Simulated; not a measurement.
## YC (built on the sites of a database entry of ScC): heat capacity C_V against temperature, fitted and tested on a withheld row

System: YC (built on the sites of a database entry of ScC), 1 Y and 1 C in the cell, space group Fm-3m. Cell as run: a = 3.559, b = 3.559, c = 3.559 Å, angles 60.0, 60.0, 60.0°, 2 atoms. From the study “YC (built on the sites of a database entry of ScC): from the cell to its phonons”.

Method: DFT PBEsol, scalar-relativistic, plane waves, PseudoDojo norm-conserving pseudopotentials. Settings shared by all rows: cutoff 1115.67 eV, 12×12×12 k-mesh, 4×4×4 q-mesh, Methfessel-Paxton occupations, smearing width 0.15 eV. The program's warnings: eigensolver not converged. The phonon runs are without spin polarisation, although the cell has an odd electron count. A phonon run warned that its eigensolver left some bands unconverged in a pass. The starting cell was built on a prototype and not taken from a measurement, so the phase need not exist. These are harmonic frequencies at zero temperature: anharmonic shifts, linewidths and thermal expansion are left out.

Harmonic thermodynamic functions per atom, from the density of states. Interpolated from a 4×4×4 q mesh.

The table, with one value held back:

```csv
temperature (K),heat capacity C_V (J/mol-atom/K)
0,0.00
50,3.14
100,10.66
200,19.02
300,21.95
400,23.18
500,23.79
600,?
700,24.34
800,24.48
900,24.58
1000,24.64
```

Q: What heat capacity C_V should the row at temperature = 600 K hold? Fit a suitable law to the other rows.

**Law.** At high temperature the harmonic heat capacity approaches 3R as C_V = 3R (1 − Θ²/20T² + b/T⁴), a parabola in 1/T², with Θ the second-moment Debye temperature. Only rows above 0.85 × 3R are used. In symbols, C_V = c0 + c1 w + c2 w², w = 10⁴/T², with heat capacity C_V in J/mol-atom/K.

**Fit.** Least squares on 7 rows gives c0 = 24.9381, c1 = -29.7252 and c2 = 25.4955.

```
temperature (K)         w  computed     fit  computed − fit
            300   0.11111     21.95  21.950           0.000
            400    0.0625     23.18  23.180           0.000
            500      0.04     23.79  23.790           0.000
            700  0.020408     24.34  24.342          -0.002
            800  0.015625     24.48  24.480           0.000
            900  0.012346     24.58  24.575           0.005
           1000      0.01     24.64  24.643          -0.003
```

The intercept, 24.94, stands against 3R = 24.94 J/(mol K). From the linear term, Θ = √(−20 × 10⁴ c1 / c0) = 488 K.

**Prediction.** At temperature = 600 K, w = 0.027778, so the law predicts 24.132 J/mol-atom/K. The computed value is 24.13 J/mol-atom/K, within one unit of its last digit of the prediction. The row lies between fitted rows, so this is an interpolation. The miss is of the size of the rounding of the printed values.

Cost of the run (DFPT phonons, PBEsol, YC, 2 atoms, k-mesh 12×12×12, cutoff 1115.7 eV, q-mesh 4×4×4): 11 min of wall time on 4 threads of Arm Neoverse N1, shared host.

[Logs are printed without paths, hosts, clocks, repeated set-up lines and the standing remarks that a program may print on its own settings, such as how far it seeks lower states.]

[Hosts, paths, dates, database ids (printed as entryN), source tags and the programs' standing remarks are cut or masked in the printed files.]
